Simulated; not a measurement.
**AlH3 (model cell, started as ReO3 type): relaxing the cell for a phonon run**

Task: relax AlH3 (model cell, started as ReO3 type) tightly.

Program: an electronic-structure code. Level of theory: DFT PBEsol, scalar-relativistic, plane waves, PAW. Results are calculated unless marked as measured.

Most raw output is cut from this account.

The structure was built from a prototype and need not be the compound's stable phase.

### 1. Starting point

The structure is cubic, space group Pm-3m (No. 221). The conventional cell has a = 3.754 Å, b = 3.754 Å, c = 3.754 Å, α = 90.00°, β = 90.00°, γ = 90.00°. Nearest to Al lie 6 H at 1.88 Å. Nearest to H lie 2 Al at 1.88 Å. Farther neighbours are not listed.

Coordinates:

```cif
data_structure
_symmetry_space_group_name_H-M 'Pm-3m'
_symmetry_Int_Tables_number 221
_cell_length_a 3.7539
_cell_length_b 3.7539
_cell_length_c 3.7539
_cell_angle_alpha 90.000
_cell_angle_beta 90.000
_cell_angle_gamma 90.000
_cell_volume 52.90
loop_
_atom_site_label
_atom_site_type_symbol
_atom_site_symmetry_multiplicity
_atom_site_Wyckoff_symbol
_atom_site_fract_x
_atom_site_fract_y
_atom_site_fract_z
_atom_site_occupancy
Al1 Al 1 a 0.00000 0.00000 0.00000 1
H1 H 3 d 0.50000 0.00000 0.00000 1
```

### 2. Probe on a coarse mesh

First a cheap look: the gap decides the mesh and the occupations, the pressure tells how far the cell has to move.

The input, input.yaml:

```yaml
crystal:
  lattice:
    - [3.7539, 0.0, 0.0]
    - [0.0, 3.7539, 0.0]
    - [0.0, 0.0, 3.7539]
  atoms:
    - { symbol: Al, position: [0.0, 0.0, 0.0] }
    - { symbol: H, position: [0.5, 0.0, 0.0] }
    - { symbol: H, position: [0.0, 0.5, 0.0] }
    - { symbol: H, position: [0.0, 0.0, 0.5] }
kpoints:
  mp_grid: { grid: [6, 6, 6] }
hamiltonian:
  xc: pbesol
scf:
  occupations: { method: gaussian, width: 0.1 }
output:
  forces: true
  stress: true
  eigenvalues: true
```

Run with:

```bash
$ dft run input.yaml --threads 4 --pin off --max-ram 7168MiB --backend cpu --events-out ev --progress --plain --runs-dir out
```

The job ended after 0.74 s (4 threads of Arm Neoverse V2, shared host; peak memory 0.26 GiB).

This step gave:

- pressure: -10.27 GPa
- volume per atom: 13.22 Å³
- gap on the k-mesh: 0 eV

The coarse mesh shows no gap and a pressure of -10.3 GPa.

### 3. Rough relaxation

The start is far from rest, so a relaxation with loose tolerances brings it close first.

Changes to input.yaml since step 2:

```diff
@@ -20 +20,6 @@
   eigenvalues: true
+relax:
+  adjacent_minimum: "off"
+  f_tol: 0.05
+  max_steps: 80
+  cell: { stress_tol: 0.5 }
```

Elapsed: 1.1 s, on 4 threads; peak memory 0.28 GiB; 3.2 s of CPU time.

Relaxation path:

```tsv
step	energy less that of the first step (eV)	largest force component (eV/Å)	pressure (GPa)	volume (Å³)
1	0.0000	0.0000	-10.27	52.90
2	-0.3965	0.0000	-6.20	45.53
3	-0.5219	0.0000	1.27	38.98
4	-0.5244	0.0000	-0.03	39.82
5*	-0.5196	0.0000	-0.15	39.82
```

Relaxation steps marked * repeat the geometry before them on a plane-wave basis chosen anew for their cell, so energy and pressure can jump there.

Forces are held to the 48 operations that the run works with; a distortion that breaks them can't arise in this run.

```tsv
conventional cell, symmetrised	before	after	change
a (Å)	3.754	3.415	-9.0 %
b (Å)	3.754	3.415	-9.0 %
c (Å)	3.754	3.415	-9.0 %
volume (Å³/atom)	13.22	9.95	-24.7 %
```

Final coordinates:

```xyz
4
Lattice="3.4147 0.0000 0.0000 0.0000 3.4147 0.0000 0.0000 0.0000 3.4147" Properties=species:S:1:pos:R:3 pbc="T T T"
Al    0.0000    0.0000    0.0000
H     1.7074    0.0000    0.0000
H     0.0000    1.7074    0.0000
H     0.0000    0.0000    1.7074
```

Numbers from this step:

| Quantity | Value |
| --- | --- |
| pressure | -0.1451 GPa |
| volume per atom | 9.954 Å³ |
| gap on the k-mesh | 0.4859 eV |
| direct gap on mesh | 3.608 eV |

In this step the volume went from 13.22 to 9.95 Å³/atom.

### 4. Bringing the structure to rest

Harmonic phonons are second derivatives at a point where the forces vanish, and they are wanted at zero stress, so atoms and cell are relaxed first.

The input, input.yaml:

```yaml
crystal:
  lattice:
    - [3.4147194344, 0.0, 0.0]
    - [0.0, 3.4147194344, 0.0]
    - [0.0, 0.0, 3.4147194344]
  atoms:
    - { symbol: Al, position: [0.0, 0.0, 0.0] }
    - { symbol: H, position: [0.5, 0.0, 0.0] }
    - { symbol: H, position: [0.0, 0.5, 0.0] }
    - { symbol: H, position: [0.0, 0.0, 0.5] }
kpoints:
  mp_grid: { grid: [10, 10, 10] }
hamiltonian:
  xc: pbesol
scf:
  occupations: { method: gaussian, width: 0.02 }
output:
  forces: true
  stress: true
  eigenvalues: true
relax:
  adjacent_minimum: "off"
  f_tol: 0.005
  max_steps: 80
  cell: { stress_tol: 0.05 }
```

It took 0.93 s on 4 threads; peak memory 0.29 GiB; 2.9 s of CPU time.

Little changed from the start: no atom moved by 0.005 Å and no cell edge by 0.1 %.

This step gave:

```yaml
pressure: -0.04432 GPa
gap_on_the_k_mesh: 0.4944 eV
volume_per_atom: 9.938 Å³
direct_gap_on_mesh: 3.619 eV
```

In this step the volume went from 9.95 to 9.94 Å³/atom.

### 5. Tight relaxation

Phonons need a cell at rest on their own settings, so the relaxation is repeated with tight tolerances on forces and stress on the k mesh and occupations of the first response run.

The input, input.yaml:

```yaml
crystal:
  lattice:
    - [3.412835894, 0.0, 0.0]
    - [0.0, 3.412835894, 0.0]
    - [0.0, 0.0, 3.412835894]
  atoms:
    - { symbol: Al, position: [0.0, 0.0, 0.0] }
    - { symbol: H, position: [0.5, 0.0, 0.0] }
    - { symbol: H, position: [0.0, 0.5, 0.0] }
    - { symbol: H, position: [0.0, 0.0, 0.5] }
kpoints:
  mp_grid: { grid: [12, 12, 12] }
hamiltonian:
  xc: pbesol
scf:
  occupations: { method: fixed }
output:
  forces: true
  stress: true
  eigenvalues: true
relax:
  adjacent_minimum: "off"
  f_tol: 0.001
  max_steps: 60
  cell: { stress_tol: 0.01 }
```

The job ended after 1.6 s (4 threads; peak memory 0.3 GiB; 5.2 s of CPU time).

Little changed from the start: no atom moved by 0.005 Å and no cell edge by 0.1 %.

Numbers from this step:

| Item | Value |
| --- | --- |
| pressure | -8.93e-4 GPa |
| gap on the k-mesh | 0.4981 eV |
| volume per atom | 9.930 Å³ |
| direct gap on mesh | 3.624 eV |

The forces vanish by symmetry and the pressure is -0.001 GPa, within the tolerances set. The cell now holds 9.93 Å³/atom.

### 6. Outcome

- space group after relaxation (within 0.01 Å): Pm-3m
- lattice constant a: 3.412 Å
- lattice constant b: 3.412 Å
- lattice constant c: 3.412 Å
- volume per atom: 9.93 Å³
- gap on the k-mesh: 0.498 eV

The forces vanish by symmetry and the pressure is -0.001 GPa, within the tolerances set. The cell now holds 9.93 Å³/atom. The relaxation keeps the symmetry of its start, so it says nothing on stability against lower symmetry. The starting cell was built on a prototype and not taken from a measurement, so the phase need not exist.

[Logs are printed without paths, hosts, clocks, repeated set-up lines and the standing remarks that a program may print on its own settings, such as how far it seeks lower states.]

[Hosts, paths, dates, database ids (printed as entryN), source tags and the programs' standing remarks are cut or masked in the printed files.]
